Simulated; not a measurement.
## Au(100) / 5.25 Å vacuum / Au(100): current against voltage: cost of one run

unnamed code; plane-wave DFT, PBE, PAW files; density and current solved under bias between two reservoirs (Landauer), atoms on ideal sites; changed: basis.ecutwfc = "800 eV". The cell holds 24 atoms.

Input file input.yaml:

```yaml
crystal:
  lattice:
    - [2.8837582304, 0.0, 0.0]
    - [0.0, 2.8837582304, 0.0]
    - [0.0, 0.0, 64.11075]
  atoms:
    - { symbol: Au, position: [0.0, 0.0, 0.1091860569] }
    - { symbol: Au, position: [0.5, 0.5, 0.1409923453] }
    - { symbol: Au, position: [0.0, 0.0, 0.1727986336] }
[... 15 atom lines left out ...]
    - { symbol: Au, position: [0.5, 0.5, 0.7317825014] }
    - { symbol: Au, position: [0.0, 0.0, 0.7635887897] }
    - { symbol: Au, position: [0.5, 0.5, 0.795395078] }
    - { symbol: Au, position: [0.0, 0.0, 0.8272013664] }
    - { symbol: Au, position: [0.5, 0.5, 0.8590076547] }
    - { symbol: Au, position: [0.0, 0.0, 0.8908139431] }
kpoints:
  mp_grid: { grid: [7, 7, 1] }
hamiltonian:
  xc: pbe
scf:
  occupations: { method: fermi_dirac, width: 0.1 }
  max_iter: 80
output:
  current_voltage:
    leads: [[5, 7], [17, 19]]
    bias: [0.3, 0.6, 1.0, 1.5, 2.0]
    kmesh: [14, 14]
    de: 0.036
    electrode_ends: [11, 12]
  write_potential: true
  write_density: true
  volumetric_format: npy
basis:
  ecutwfc: "800 eV"
```

On the command line:

```sh
$ dft run input.yaml --threads 4 --pin off --max-ram 15360MiB --backend cpu --events-out ev --progress --plain --runs-dir out
```

For reference, a run of the same kind (24 atoms, 10 k-points, 274 bands and 10,355 plane waves; 8 SCF cycles) took 16 min and 4.7 GiB on the same hardware.

Q: Estimate wall time and peak memory on 4 threads of Arm Neoverse V1, shared host.

A cutoff of 800 eV is a sphere of radius 14.5 Å⁻¹, so a cell of 533 Å³ holds about V·G³/6π² = 27,391 plane waves. At two electrons a band, the 456 electrons need 228 bands, and 46 more are carried. Symmetry cuts the 7×7×1 mesh from 49 to 10 points. The run has 10 k-points, 274 bands and 27,479 plane waves. Taking the work of a cycle as k-points × spins × bands × plane waves, that is 2.7 times the reference, or 42 min at the reference's 8 cycles. The run needed as many. One copy of the wavefunctions takes 1.1 GiB at 16 bytes a coefficient, against 0.42 GiB in the reference; grids, projectors and work arrays come on top. Measured: about 52 min, with a peak of 9.4 GiB. The estimate holds within 25 %.

[Logs are printed without paths, hosts, clocks, repeated set-up lines and the standing remarks that a program may print on its own settings, such as how far it seeks lower states.]

[Hosts, paths, dates, database ids (printed as entryN), source tags and the programs' standing remarks are cut or masked in the printed files.]
